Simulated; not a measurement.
**LaYO2F2 (built on the sites of a database entry of LaOF): phonon inputs changed**

Aim: a phonon run on LaYO2F2 (built on the sites of a database entry of LaOF) at the usual settings, then tests of other inputs against it.

Method: DFT PBEsol, scalar-relativistic, plane waves, norm-conserving pseudopotentials.

The structure was built from a prototype and need not be the compound's stable phase.

### Step 1. The structure

The structure is trigonal, space group R3m (No. 160). Conventional cell: a = 3.901 Å, b = 3.901 Å, c = 19.366 Å, α = 90.00°, β = 90.00°, γ = 120.00°. Nearest to La lie 4 O at 2.35 to 2.38 Å and 4 F at 2.53 to 2.58 Å. Y has 4 O at 2.23 to 2.31 Å and 4 F at 2.40 to 2.45 Å nearest. Nearest to O lie 3 Y at 2.31 Å and 1 La at 2.38 Å. Nearest to O lie 1 Y at 2.23 Å and 3 La at 2.35 Å. Nearest to F lie 3 Y at 2.45 Å and 1 La at 2.58 Å. Nearest to F lie 1 Y at 2.40 Å and 3 La at 2.53 Å. Farther neighbours and most contacts between anions are not listed.

As a file:

```
La Y O F
1.0
     1.95067    1.12622    6.45530
    -1.95067    1.12622    6.45530
     0.00000   -2.25244    6.45530
La Y O F
1 1 2 2
Cartesian
  0.0000 0.0000 5.0094
  0.0000 0.0000 14.3672
  0.0000 0.0000 7.3940
  0.0000 0.0000 12.1329
  0.0000 0.0000 2.4267
  0.0000 0.0000 16.7675
```

### Step 2. Linear response at the zone centre

The cell comes from relaxations at this level that are not shown. The zone centre is the only wavevector solved here; it holds the modes that light can see, as far as symmetry allows. The response to a homogeneous field gives the Born charges and the dielectric tensor.

The input, input.yaml:

```yaml
crystal:
  lattice:
    - [1.9506704979, 1.126220137, 6.4552995082]
    - [-1.9506704979, 1.126220137, 6.4552995082]
    - [0.0, -2.2524402741, 6.4552995082]
  atoms:
    - { symbol: La, position: [0.2586710085, 0.2586710085, 0.2586710085] }
    - { symbol: "Y", position: [0.741881669, 0.741881669, 0.741881669] }
    - { symbol: O, position: [0.3818069676, 0.3818069676, 0.3818069676] }
    - { symbol: O, position: [0.6265075227, 0.6265075227, 0.6265075227] }
    - { symbol: F, position: [0.125306451, 0.125306451, 0.125306451] }
    - { symbol: F, position: [0.8658263812, 0.8658263812, 0.8658263812] }
kpoints:
  mp_grid: { grid: [6, 6, 6] }
hamiltonian:
  xc: pbesol
  pseudopotentials: { kind: nc }
scf:
  occupations: { method: fixed }
output:
  eigenvalues: true
phonons:
  method: dfpt
  dielectric: true
  rigid_motions: translations
```

Run with:

```sh
$ dft run input.yaml --threads 8 --pin off --max-ram 14336MiB --backend cpu --events-out ev --progress --plain --runs-dir out
```

Numbers of over 12 decimals in the logs are rounded to 6 here.

Log:

```text
Engine: dft, aarch64-unknown-linux-gnu
Pseudopotentials: kind: nc
Pseudopotential: La, nc, valence charge 11, recommended cutoff 1496.626244 eV (normal), La.nc.paw (PseudoDojo's, or run here from an input of PseudoDojo's: the run reads no file of this project's for it)
Pseudopotential: Y, nc, valence charge 11, recommended cutoff 979.609905 eV (normal), Y.nc.paw (PseudoDojo's, or run here from an input of PseudoDojo's: the run reads no file of this project's for it)
Pseudopotential: O, nc, valence charge 6, recommended cutoff 1142.878222 eV (normal), O.nc.paw (PseudoDojo's, or run here from an input of PseudoDojo's: the run reads no file of this project's for it)
Pseudopotential: F, nc, valence charge 7, recommended cutoff 1142.878222 eV (normal), F.nc.paw (PseudoDojo's, or run here from an input of PseudoDojo's: the run reads no file of this project's for it)
Functional definition: PBEsol
  exchange = pbesol_x
  correlation = pbesol_c
Crystal: 6 atoms, lattice volume = 85.089 Å³
Basis set: ecut = 1496.626244 eV, 11243 PW (Γ), exchange–correlation on 180×180×180 points (8 copies of the dense FFT grid, shifted against one another)
Bands: 30, of which v1, the nominal top of the filled ones, is band 24 counted from 1 (23 counted from 0)
Symmetry: 6 space group operations
k-points: 68 of 216 (irreducible under 2 space group operations, time reversal used)
Non-local potential: La, projectors of the file, l = 0: 2, l = 1: 2, l = 2: 2, l = 3: 2
Non-local potential: Y, projectors of the file, l = 0: 2, l = 1: 2, l = 2: 2
Non-local potential: O, projectors of the file, l = 0: 2, l = 1: 2, l = 2: 1
Non-local potential: F, projectors of the file, l = 0: 2, l = 1: 2, l = 2: 1
Initial density: superposition of atomic densities (chi_scale 0.1, normalization cell, long waves kept (reshape's long-wave potential 0.29 eV rms))
Initial wavefunctions: pseudopotential atomic-orbital guess
Functional: x = pbesol(κ = 0.804, μ = 0.123457), c = pbesol(β = 0.046)
SCF iter   1: F=—  HF=-4331.316452 eV  |F-HF|=—  |Δ(HF+E_count)|=         —  Δρ=6.26e-1  dr2=5.74e2  ethr=3.10e-3  ⟨swp⟩=20.0  Hψ=24912  notcnv=2  defer=342
preconditioner: auto → Resta (q_TF=auto, 2.480 Å⁻¹)  ε∞=6.2  [insulator: Δε(μ)=0.001 eV  Ē_g=11.744 eV  n_scr=28 (ndim 8)  ℏωp=26.7 eV  f_vac=0.000  ε∞_Penn≈6.2]
SCF iter   2: F=—  HF=-4349.852011 eV  |F-HF|=—  |Δ(HF+E_count)|=    1.85e1  Δρ=3.72e-1  dr2=8.68e1  ethr=3.10e-3  ⟨swp⟩=8.3  Hψ=13513  notcnv=0  defer=242
SCF iter   3: F=—  HF=-4325.214473 eV  |F-HF|=—  |Δ(HF+E_count)|=    2.46e1  Δρ=1.84e-1  dr2=2.79e1  ethr=3.10e-3  ⟨swp⟩=4.6  Hψ=6744  notcnv=0  defer=224
SCF iter   4: F=—  HF=-4315.057110 eV  |F-HF|=—  |Δ(HF+E_count)|=    1.02e1  Δρ=6.34e-2  dr2=4.59e0  ethr=3.10e-3  ⟨swp⟩=5.8  Hψ=8751  notcnv=0  defer=254
SCF iter   5: F=—  HF=-4314.021819 eV  |F-HF|=—  |Δ(HF+E_count)|=    1.04e0  Δρ=4.67e-2  dr2=2.32e0  ethr=3.10e-3  ⟨swp⟩=6.4  Hψ=5543  notcnv=0  defer=277
SCF iter   6: F=—  HF=-4313.310625 eV  |F-HF|=—  |Δ(HF+E_count)|=   7.11e-1  Δρ=1.72e-2  dr2=4.24e-1  ethr=3.10e-3  ⟨swp⟩=7.6  Hψ=6154  notcnv=0  defer=346
SCF iter   7: F=—  HF=-4313.214811 eV  |F-HF|=—  |Δ(HF+E_count)|=   9.58e-2  Δρ=8.07e-3  dr2=1.07e-1  ethr=8.83e-4  ⟨swp⟩=5.9  Hψ=4368  notcnv=0  defer=379
SCF iter   8: F=—  HF=-4313.193576 eV  |F-HF|=—  |Δ(HF+E_count)|=   2.12e-2  Δρ=4.91e-3  dr2=3.63e-2  ethr=2.23e-4  ⟨swp⟩=6.3  Hψ=4005  notcnv=0  defer=389
SCF iter   9: F=—  HF=-4313.188837 eV  |F-HF|=—  |Δ(HF+E_count)|=   4.74e-3  Δρ=2.97e-3  dr2=1.16e-2  ethr=7.56e-5  ⟨swp⟩=5.2  Hψ=3787  notcnv=0  defer=393
SCF iter  10: F=—  HF=-4313.185851 eV  |F-HF|=—  |Δ(HF+E_count)|=   2.99e-3  Δρ=4.82e-4  dr2=1.52e-4  ethr=2.41e-5  ⟨swp⟩=6.2  Hψ=5032  notcnv=0  defer=399
SCF iter  11: F=—  HF=-4313.186071 eV  |F-HF|=—  |Δ(HF+E_count)|=   2.20e-4  Δρ=2.46e-4  dr2=4.55e-5  ethr=3.17e-7  ⟨swp⟩=7.0  Hψ=6375  notcnv=0  defer=362
SCF iter  12: F=—  HF=-4313.186066 eV  |F-HF|=—  |Δ(HF+E_count)|=   4.85e-6  Δρ=7.86e-5  dr2=4.89e-6  ethr=9.48e-8  ⟨swp⟩=4.0  Hψ=3630  notcnv=0  defer=317
SCF iter  13: F=—  HF=-4313.186072 eV  |F-HF|=—  |Δ(HF+E_count)|=   6.25e-6  Δρ=2.11e-5  dr2=6.13e-7  ethr=1.02e-8  ⟨swp⟩=3.3  Hψ=3403  notcnv=0  defer=298
SCF iter  14: F=—  HF=-4313.186015 eV  |F-HF|=—  |Δ(HF+E_count)|=   5.74e-5  Δρ=9.12e-6  dr2=9.45e-8  ethr=1.28e-9  ⟨swp⟩=3.8  Hψ=4205  notcnv=0  defer=291
SCF iter  15: F=—  HF=-4313.186015 eV  |F-HF|=—  |Δ(HF+E_count)|=   7.15e-8  Δρ=8.60e-6  dr2=4.26e-8  ethr=1.97e-10  ⟨swp⟩=3.5  Hψ=3988  notcnv=0  defer=285
SCF iter  16: F=—  HF=-4313.186015 eV  |F-HF|=—  |Δ(HF+E_count)|=  9.22e-10  Δρ=1.31e-6  dr2=1.57e-9  ethr=8.87e-11  ⟨swp⟩=2.4  Hψ=3461  notcnv=0  defer=282
SCF iter  17: F=—  HF=-4313.186015 eV  |F-HF|=—  |Δ(HF+E_count)|=  8.37e-10  Δρ=4.76e-7  dr2=1.23e-10  ethr=3.27e-12  ⟨swp⟩=3.7  Hψ=4089  notcnv=0  defer=278
SCF iter  18: F=-4313.186015 eV  HF=-4313.186015 eV  |F-HF|=1.64e-11  |Δ(HF+E_count)|=  7.46e-11  Δρ=2.27e-7  dr2=3.30e-11  ethr=1.00e-12  ⟨swp⟩=34.7  Hψ=31330  notcnv=0
the search or the solves at the SCF's close seem to have found levels that the self-consistency loop had missed (the run counts 1). By its estimate they hold under 1e-12 electrons; where the run keeps them, the occupations were computed again with them
SCF 1 converged in 18 iterations: F = -4313.186015 eV  dr2 = 3.30e-11
NSCF: frozen V_eff on 5 k-points
DFPT response loops at Γ: preconditioner auto → Resta (q_TF=auto, 2.480 Å⁻¹)  ε∞=3.7 (no band partly filled); β = 1.00, the filter's whole step (`scf.mixing.beta` (0.50) is not read by the response loops at its default; to damp them type it under 1.00, their step now; it binds the ground state too); Broyden in place of MSR1
SCF converged after 18 iterations
Free energy (F): -4313.186015 eV
Harris-Foulkes:  -4313.186015 eV  (|F-HF|=1.64e-11)
Internal energy: -4313.186015 eV  (E = F + TS)
E sigma→0 (E₀):  -4313.186015 eV
Fermi energy:    8.631304 eV
--- Per-component energies (eV) ---
  E_band       = -129.974685
  E_kinetic    = 2031.951966
  E_local      = -2908.404679  (includes V_loc(G=0)·N_el)
  E_nonlocal   = -67.148326
  E_hartree    = 884.551734
  E_xc         = -967.556575
  E_vxc        = -955.477171  (∫ρ·V_xc dr)
  E_ewald      = -3286.580135
  E_smearing   = -0.000000  (= −TS)
  E_closure    = -0.000000  (closes the sum)
  Σ components = -4313.186015   (vs F -4313.186015, Δ=0.00e0)
--- Band table (eV; the first three rows and the last of 68) ---
  k-point 0: bands = [... 20 lower, 6.9652, 7.6472, 7.6472, 8.3984, 13.6011, 14.2067, 14.2544, 14.2544, ... 2 higher]
  k-point 1: bands = [... 20 lower, 7.0544, 7.5821, 7.7388, 8.3573, 13.7152, 14.1457, 14.1958, 14.3041, ... 2 higher]
  k-point 2: bands = [... 20 lower, 7.3529, 7.7405, 8.0303, 8.3071, 13.5393, 14.0630, 14.1212, 14.2564, ... 2 higher]
  k-point 67: bands = [... 20 lower, 6.9421, 7.5835, 7.5835, 8.0951, 13.7379, 14.2255, 14.2255, 14.3345, ... 2 higher]
--- Phonons (Γ-DFPT): 12 representative perturbations + reference, on 68 of 216 k-points (Σ response iterations 44) ---
  k mesh reduced under 2 symmetry operations, with k and −k counted as one. Each operation leaves every solved perturbation unchanged. A smaller set is not considered because the run solves the response to a homogeneous field
  ASR residual: 6.347e-4 → 0.000e0 eV/Å²; symmetrization residual: 6.037e-6 eV/Å²
  ASR residual per site (eV/Å²): 4.25e-5 4.33e-5 6.04e-5 3.08e-4 4.81e-4 6.35e-4
  Γ frequencies (cm⁻¹): 0.00 0.00 0.00 116.04 116.04 201.11 204.57 204.57 239.69 275.97 275.97 319.34 365.94 365.94 412.27 412.27 430.05 474.30
  ε∞ (high-frequency dielectric tensor):
        3.677613     0.000000     0.000000
       -0.000000     3.677613     0.000000
        0.000000     0.000000     3.417101
  ε⁰ (static dielectric tensor: ions relaxed, cell fixed):
       15.328894     0.000000     0.000000
        0.000000    15.328894     0.000000
        0.000000     0.000000    13.047631
  ε⁰ − ε∞ (ionic part):
       11.651281     0.000000     0.000000
        0.000000    11.651281     0.000000
        0.000000     0.000000     9.630530
  softest optical mode at Γ: 116.04 cm⁻¹; the repairs (sum rule, projections) moved no ω² at Γ by more than (3.31 cm⁻¹)²
  Born effective charges Z* (e; rows j = field, columns β = displacement):
    site 0:
         4.08508   -0.00000    0.00000
         0.00000    4.08508    0.00000
         0.00000    0.00000    3.75392
    site 1:
         3.76276   -0.00000   -0.00000
         0.00000    3.76276    0.00000
         0.00000    0.00000    3.62621
    site 2:
        -2.37370    0.00000    0.00000
         0.00000   -2.37370   -0.00000
         0.00000   -0.00000   -2.01257
    site 3:
        -2.71439   -0.00000    0.00000
         0.00000   -2.71439   -0.00000
         0.00000   -0.00000   -1.87372
    site 4:
        -1.37348   -0.00000   -0.00000
         0.00000   -1.37348    0.00000
         0.00000    0.00000   -1.72375
    site 5:
        -1.38628   -0.00000    0.00000
         0.00000   -1.38628    0.00000
         0.00000    0.00000   -1.77008
  Z* charge neutrality: 2.083e-5 e pre-enforcement
  k-mesh period / interband length: 23.4 Å / 1.05 Å = 22.39 at k = (0.0000, 0.0000, 0.0000), direct gap 5.203 eV — 14 or more, which is no proof of convergence
  optical modes at Γ without the LO–TO term, one row a degenerate level:
      ω (cm⁻¹)  modes    IR ((D/Å)²/amu)
        116.04      2             0.2356
        201.11      1             5.4870
        204.57      2            28.3463
        239.69      1            12.7692
        275.97      2             0.8093
        319.34      1             0.0007
        365.94      2            29.1526
        412.27      2             1.0960
        430.05      1             0.4496
        474.30      1             5.3627
  optical modes at Γ + LO–TO along q̂ = [1.0000, 0.0000, 0.0000]:
      ω (cm⁻¹)  modes    IR ((D/Å)²/amu)
        116.04      1             0.1178
        116.69      1             0.0042
        201.11      1             5.4870
        204.57      1            14.1731
        239.69      1            12.7692
        267.74      1             0.5381
        275.97      1             0.4046
        285.72      1             0.7727
        319.34      1             0.0007
        365.94      1            14.5763
        410.57      1             0.0737
        412.27      1             0.5480
        430.05      1             0.4496
        474.30      1             5.3627
        550.54      1            28.4312
  optical modes at Γ + LO–TO along q̂ = [0.0000, 1.0000, 0.0000]:
      ω (cm⁻¹)  modes    IR ((D/Å)²/amu)
        116.04      1             0.1178
        116.69      1             0.0042
        201.11      1             5.4870
        204.57      1            14.1731
        239.69      1            12.7692
        267.74      1             0.5381
        275.97      1             0.4046
        285.72      1             0.7727
        319.34      1             0.0007
        365.94      1            14.5763
        410.57      1             0.0737
        412.27      1             0.5480
        430.05      1             0.4496
        474.30      1             5.3627
        550.54      1            28.4312
  optical modes at Γ + LO–TO along q̂ = [0.0000, 0.0000, 1.0000]:
      ω (cm⁻¹)  modes    IR ((D/Å)²/amu)
        116.04      2             0.2356
        204.57      2            28.3463
        212.20      1             0.0540
        275.97      2             0.8093
        319.34      1             0.0004
        365.94      2            29.1526
        374.31      1             5.4814
        412.27      2             1.0960
        433.60      1             0.3530
        557.86      1            18.1805
```

Elapsed: 16 min, on 8 threads of Arm Neoverse N1, shared host; peak memory 6 GiB.

Reading the cycles: dr2 is the Hartree energy of the density residual (eV), the measure of convergence; HF is the Harris–Foulkes estimate of the energy, which meets the free energy F at convergence.

Numbers from this step:

* gap on the k-mesh: 4.494 eV
* volume per atom: 14.18 Å³
* sum-rule residual before enforcement: 6.35e-4 eV/Å²
* miss of the charge sum rule: 2.08e-5 e
* point group: 3m
* highest optical mode at the zone centre (no LO-TO term): 474.3 cm⁻¹
* lowest optical zone-centre mode: 116.0 cm⁻¹
* mean high-frequency dielectric constant: 3.591
* largest Born charge (third of the trace): 3.975 e
* mean static dielectric constant: 14.57
* top of the zone-centre spectrum with the field: 557.9 cm⁻¹

Without the LO-TO term. Patterns of degenerate modes are one choice out of their space. Modes at Γ, with each element's share of the kinetic energy:

```csv
mode,frequency (cm⁻¹),symmetry,La %,Y %,O %,F %
1,0.0,acoustic,47,30,11,13
2,0.0,acoustic,47,30,11,13
3,0.0,acoustic,47,30,11,13
4,116.0,E,39,58,2,1
5,116.0,E,39,58,2,1
6,201.1,A1,43,14,7,36
7,204.6,E,8,10,7,75
8,204.6,E,8,10,7,75
9,239.7,A1,0,41,4,54
10,276.0,E,3,0,7,90
11,276.0,E,3,0,7,90
12,319.3,A1,8,11,1,81
13,365.9,E,3,2,83,12
14,365.9,E,3,2,83,12
15,412.3,E,1,0,90,9
16,412.3,E,1,0,90,9
17,430.1,A1,1,2,94,3
18,474.3,A1,1,2,83,13
```

Displacements in mode 4 (116.0 cm⁻¹), the largest set to 1:
```
La1 -0.09 -0.65  0.00
Y2   0.13  1.00  0.00
O3   0.05  0.37  0.00
O4  -0.03 -0.24  0.00
F5   0.03  0.24  0.00
F6  -0.03 -0.25  0.00
```

Displacements in mode 17 (430.1 cm⁻¹), the largest set to 1:
```
La1  0.00  0.00  0.03
Y2   0.00  0.00 -0.08
O3   0.00  0.00  1.00
O4   0.00  0.00 -0.62
F5   0.00  0.00 -0.19
F6   0.00  0.00  0.00
```

Before it was imposed, the acoustic sum rule was missed by 6.3e-4 eV/Å² and the charge sum rule by 2.1e-5 e. Small misses are needed for a sound result but don't prove that mesh and cutoff are converged. The lowest optical mode is real, 116 cm⁻¹.

### Step 3. Test: a key typed from memory

The change under test: a key typed from memory. Against the base run the input also has no field response and a cap on SCF iterations.

Changes to input.yaml since step 2:

```diff
@@ -19,2 +19,3 @@
   occupations: { method: fixed }
+  max_iter: 80
 output:
@@ -23,3 +24,2 @@
   method: dfpt
-  dielectric: true
-  rigid_motions: translations
+  qgrid: [2, 2, 2]
```

Log:

```text
Error: YAML parse error: error: line 25 column 3: unknown field `qgrid`, expected one of method, supercell, amplitude, qpath, qmesh, interpolated_qmesh, qpoints, eigenvectors, temperatures, dr2_threshold, exx_dynamical_matrix_threshold, symmetry_images, mixed_precision, dielectric, raman, dynamical_quadrupoles, non_analytic_term, field_mesh, carrier_screening, isolated, response_accuracy, lo_to_directions, rigid_moti [...]
  --> <input>:25:3
   |
23 | phonons:
24 |   method: dfpt
25 |   qgrid: [2, 2, 2]
   |   ^ unknown field `qgrid`, expected one of method, supercell, amplitude, qpath, qmesh, interpolated_qmesh, qpoints, eigenvectors, temperatures, dr2_threshold, exx_dynamical_matrix_threshold, symmetry_images, mixed_precision, dielectric, raman, dynamical_quadrupoles, non_analytic_term, field_mesh, carrier_screening, isolated, response_accuracy, lo_to_directions, rigid_motions, displaced_sites, displacement_patterns, masses, electron_phonon_deformation_potentials, third_order, lattice_thermal_conductivity, electrical_resistivity, superconductivity, electron_phonon_force_constants, electron_occupations, carrier_mobility, self_consistent, thermal_expansion, commensurate_couplings
```

Run time: 0.04 s. Hardware: 8 threads; peak memory 0.022 GiB.

The program refused the input before any cycle.

The program's message: “Error: YAML parse error: error: line 25 column 3: unknown field `qgrid`, expected one of method, supercell, amplitude, qpath, qmesh, interpolated_qmesh, qpoints, eigenvectors, temperatures, dr2_thresh …”

A key was misspelt on purpose.

### Step 4. Outcome

```
highest optical mode at the zone centre (no LO-TO term), base : 474 cm⁻¹
lowest optical zone-centre mode, base                         : 116 cm⁻¹
```

With a key typed from memory the run was refused at the start: a misspelt key. Spin-orbit coupling is left out, which can matter for the heavy elements here. The starting cell was built on a prototype and not taken from a measurement, so the phase need not exist. These are harmonic frequencies at zero temperature: anharmonic shifts, linewidths and thermal expansion are left out.

[Logs are printed without paths, hosts, clocks, repeated set-up lines and the standing remarks that a program may print on its own settings, such as how far it seeks lower states.]

[Hosts, paths, dates, database ids (printed as entryN), source tags and the programs' standing remarks are cut or masked in the printed files.]
